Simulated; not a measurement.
# 5-layer 1T-PbCl2 (AA) in a perpendicular field, part 3 of 3

Wanted: the out-of-plane response of the 5-layer 1T-PbCl2 (AA). A positive field points along +c.

Plane-wave DFT, PBE-D3(BJ), built-in PAW.

So far. Step 6 (Single point, field 0.2 V/Å): The dipole is 0.355 e·Å, and the gap 1.621 eV.

### Step 7. Single point, field 0.3 V/Å

File input.yaml:

```yaml
crystal:
  lattice:
    - [4.3504710442, 0.0, 0.0]
    - [-2.1752355221, 3.7676184427, 0.0]
    - [0.0, 0.0, 43.784675918]
  atoms:
    - { symbol: Cl, position: [0.6666666667, 0.3333333333, 0.2055513673] }
    - { symbol: Pb, position: [0.0, 0.0, 0.2398859633] }
    - { symbol: Cl, position: [0.3333333333, 0.6666666667, 0.2739713825] }
    - { symbol: Cl, position: [0.6666666667, 0.3333333333, 0.3360474996] }
    - { symbol: Pb, position: [0.0, 0.0, 0.3700881847] }
    - { symbol: Cl, position: [0.3333333333, 0.6666666667, 0.4041188546] }
    - { symbol: Cl, position: [0.6666666667, 0.3333333333, 0.4659717994] }
    - { symbol: Pb, position: [0.0, 0.0, 0.5] }
    - { symbol: Cl, position: [0.3333333333, 0.6666666667, 0.5340282006] }
    - { symbol: Cl, position: [0.6666666667, 0.3333333333, 0.5958811454] }
    - { symbol: Pb, position: [0.0, 0.0, 0.6299118153] }
    - { symbol: Cl, position: [0.3333333333, 0.6666666667, 0.6639525004] }
    - { symbol: Cl, position: [0.6666666667, 0.3333333333, 0.7260286175] }
    - { symbol: Pb, position: [0.0, 0.0, 0.7601140367] }
    - { symbol: Cl, position: [0.3333333333, 0.6666666667, 0.7944486327] }
kpoints:
  mp_grid: { grid: [18, 18, 1] }
  band_path:
    path: [[0, 0, 0], [0.5, 0, 0], [0.33333333, 0.33333333, 0], [0, 0, 0]]
    npoints: 16
hamiltonian:
  xc: pbe
  dispersion: d3bj
scf:
  occupations: { method: fermi_dirac, width: 0.02585 }
  convergence: { dr2_threshold: 1.0e-10 }
efield:
  axis: 3
  dipole_correction: true
  ramp_position: 0.9691
  ramp_width: 0.0617
  amplitude: 0.3
output:
  write_potential: true
  write_density: true
  volumetric_format: npy
```

Launch:

```sh
> dft run input.yaml --threads 4 --pin off --max-ram 8192MiB --backend cpu --events-out ev --progress --plain --runs-dir out
```

Numbers of over 12 decimals in the logs are rounded to 6 here.

Output:

```text
[...]
Crystal: 15 atoms, lattice volume = 717.671 Å³
Basis set: ecut = 420 eV, 14133 PW (Γ)
Bands: 85, of which v1, the nominal top of the filled ones, is band 70 counted from 1 (69 counted from 0)
Symmetry: 6 space group operations
k-points: 37 of 324 (time reversal used)
[...]
k-point 0: bands = [... 66 lower, -0.8112, -0.7226, -0.4390, -0.0472, 1.3438, 1.9063, 2.4422, 2.9776, ... 11 higher]
  k-point 1: bands = [... 66 lower, -0.7974, -0.7116, -0.4253, -0.0295, 1.4141, 1.9727, 2.5086, 3.0441, ... 11 higher]
  k-point 2: bands = [... 66 lower, -0.7711, -0.6750, -0.4020, 0.0231, 1.6020, 2.1513, 2.6868, 2.9591, ... 11 higher]
  k-point 36: bands = [... 66 lower, -0.6730, -0.5993, -0.1366, 0.4237, 3.3670, 3.3801, 3.5442, 3.9499, ... 11 higher]
[key lines of the parts left out:]
SCF converged after 13 iterations
Free energy (F): -70347.158103 eV
Fermi energy:    0.910234 eV
Dipole field:    D = 0.134414 V/Å  (p = 0.533100 e·Å, saw-weighted, corrected)
```

Run time: 3 min. Hardware: 4 threads of Arm Neoverse V1, shared host; peak memory 3.1 GiB.

The dipole is 0.533 e·Å, and the gap 0.920 eV.

### Step 8. Response, atoms held

This step: plane-wave DFT, PBE-D3(BJ), built-in PAW; response to a field along the normal, atoms held.

The dipoles give the slope, and the difference of two potentials shows where the field is screened.

This step gave:

| Property | Result |
| --- | --- |
| equivalent conductor thickness p/(ε₀AE) | 19.61 Å |
| distance between the outer atoms | 25.78 Å |

Table of dipole of the cell by applied field:

| applied field (V/Å) | dipole of the cell (e·Å) |
| --- | --- |
| -0.100 | -0.178 |
| 0.000 | 0 |
| 0.100 | 0.178 |
| 0.200 | 0.355 |
| 0.300 | 0.533 |

The local field over applied field oscillates, so the rows of the table below give means over windows of 5.69 Å about each position, cut where the curve ends. Its maxima inside the range that stand out by 2 % of the span (Å: value): 13.4: 0.466, 19.1: 0.464, 24.7: 0.464, 30.4: 0.466. Its minima: 10.5: 0.164, 16.2: 0.166, 21.9: 0.166, 27.6: 0.166, 33.3: 0.164.

Local field over the applied field, running mean. From the potentials at -0.1 and 0.1 V/Å; running mean over 2.8 Å. Table of local field over applied field by z; means over each step:

| z (Å) | local field over applied field |
| --- | --- |
| 6.93 | 0.754 |
| 12.62 | 0.315 |
| 18.31 | 0.314 |
| 24.00 | 0.314 |
| 29.69 | 0.315 |
| 35.38 | 0.542 |

The induced electron density oscillates, so the rows of the table below give means over windows of 1 Å about each position, cut where the curve ends. Its maxima inside the range that stand out by 2 % of the span (Å: e/Å³ per V/Å): 8.2: 0.00306, 10.8: 2.8e-4, 14.0: 0.00234, 16.5: 2.7e-4, 19.7: 0.00233, 22.2: 2.8e-4, 25.4: 0.00232, 27.9: 2.8e-4, 31.1: 0.00234, 33.7: 3.2e-4. Its minima: 10.1: -3.2e-4, 12.7: -0.00234, 15.9: -2.8e-4, 18.4: -0.00232, 21.6: -2.8e-4, 24.1: -0.00233, 27.3: -2.7e-4, 29.8: -0.00234, 33.0: -2.8e-4, 35.6: -0.00306.

Electrons, planar mean, per unit field. The induced electron density by z; means over each step:

| z (Å) | induced electron density (e/Å³ per V/Å) |
| --- | --- |
| 5 | 5.5e-6 |
| 6 | 7.1e-5 |
| 7 | 6.7e-4 |
| 8 | 0.00252 |
| 9 | 0.00138 |
| 10 | -2.5e-5 |
| 11 | -2.3e-5 |
| 12 | -0.00132 |
| 13 | -0.00133 |
| 14 | 0.00186 |
| 15 | 9.2e-4 |
| 16 | -5.8e-5 |
| 17 | -3.4e-4 |
| 18 | -0.00172 |
| 19 | -2.0e-4 |
| 20 | 0.00183 |
| 21 | 4.6e-4 |
| 22 | 3.7e-5 |
| 23 | -7.7e-4 |
| 24 | -0.00192 |
| 25 | 0.00105 |
| 26 | 0.00143 |
| 27 | 1.0e-4 |
| 28 | 1.5e-5 |
| 29 | -0.00122 |
| 30 | -0.00154 |
| 31 | 0.00179 |
| 32 | 0.00102 |
| 33 | -5.5e-5 |
| 34 | -1.9e-4 |
| 35 | -0.00177 |
| 36 | -0.00222 |
| 37 | -4.2e-4 |
| 38 | -4.1e-5 |
| 39 | -3.8e-6 |

The smaller of the gaps on the path and on the k-mesh, counted as 0 under 0.03 eV. Gap against applied field:

| applied field (V/Å) | gap (eV) |
| --- | --- |
| -0.100 | 2.30 |
| 0.000 | 2.78 |
| 0.100 | 2.30 |
| 0.200 | 1.62 |
| 0.300 | 0.920 |

By hand: between -0.1 and 0.1 V/Å the dipole changes by 0.3553 e·Å, a slope of 1.776 e·Å²/V. A perfect conductor of thickness t has p = ε₀AEt, so t = 180.95 × 1.776 / 16.391 = 19.61 Å (e/ε₀ = 180.95 V·Å, A in Å²).

The induced dipole is that of a conductor 19.61 Å thick.

### Step 9. Summary of results

- gap without field: 2.78 eV
- ionisation energy, upper face: 7.16 eV
- electron affinity, upper face: 4.37 eV
- equivalent conductor thickness, atoms held: 19.6 Å

In words: The induced dipole equals that of a perfect conductor 19.61 Å thick, while the outer atoms lie 25.78 Å apart; an out-of-plane ε follows only once a thickness t is chosen, by 1 − 1/ε = 19.61 Å / t. The gap goes from 2.78 eV to 0.92 eV at 0.3 V/Å. In a field the lowest empty level of a wide-gap layer can be a state in the vacuum, whose place depends on the cell. With the field reversed the gap is 2.30 eV at -0.1 V/Å. Semilocal functionals give gaps that are too small, and excitons are not included. Spin-orbit coupling is left out, which matters for the bands of elements this heavy.

[Logs are printed without paths, hosts, clocks, repeated set-up lines and the standing remarks that a program may print on its own settings, such as how far it seeks lower states.]

[Hosts, paths, dates, database ids (printed as entryN), source tags and the programs' standing remarks are cut or masked in the printed files.]

[Maps of the electrostatic potential energy from the program leave out the sawtooth potential of an applied field or a dipole correction, so their vacuum need not be flat; planar profiles and work functions include it.]
